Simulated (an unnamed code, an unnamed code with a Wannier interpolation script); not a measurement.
Rows from a G0W0 calculation on Si2MoN4 (MoSi2N4-type monolayer) (unnamed code; G0W0 on PBEsol, plane waves, PAW; 12×12×1 mesh, 435 empty bands, screening to 80 eV), in eV. Spin-orbit coupling is left out.

```
row      Σx     Σc     Vxc     Z
  A  -20.76   0.88  -20.01  0.76
  B  -15.16  -3.98  -20.18  0.75
  C  -15.95  -5.21  -22.21  0.73
  D  -20.91   1.07  -19.92  0.76
  E  -21.14   3.39  -17.27  0.76
  F  -17.27  -3.29  -21.54  0.76
```

Question: Which rows are filled states and which are empty ones, and how can one tell?

Filled: A, D and E. Empty: B, C and F. The sign of Σc tells: for a filled state bare exchange, which holds its interaction with itself, lies below Vxc (Σx − Vxc is -0.8 eV or lower here) and screening gives part back as a positive Σc. For an empty state Σx lies above Vxc (+4.3 eV or more) and the Coulomb hole leaves Σc negative.

Cost of the run (unnamed code, G0W0, PBEsol, Si2MoN4, 7 atoms, k-mesh 12×12×1, cutoff 420 eV, 435 empty bands, screening cutoff 80 eV, contour deformation): 12 min of wall time on 1 × NVIDIA H100 80GB HBM3 (shared by up to 6 runs) with 3 threads of AMD EPYC 7R13 (Zen 3), shared host.

[Paths, hosts, dates, memory and timing lines, banners, echoed tables and standing remarks are left out of the program output.]

[Logs are printed without paths, hosts, clocks, repeated set-up lines and the standing remarks that a program may print on its own settings, such as how far it seeks lower states.]

[Runs of the session that timed out or met a known fault of the program may be left out.]

[Hosts, paths, dates, database ids (printed as entryN), source tags and the programs' standing remarks are cut or masked in the printed files.]
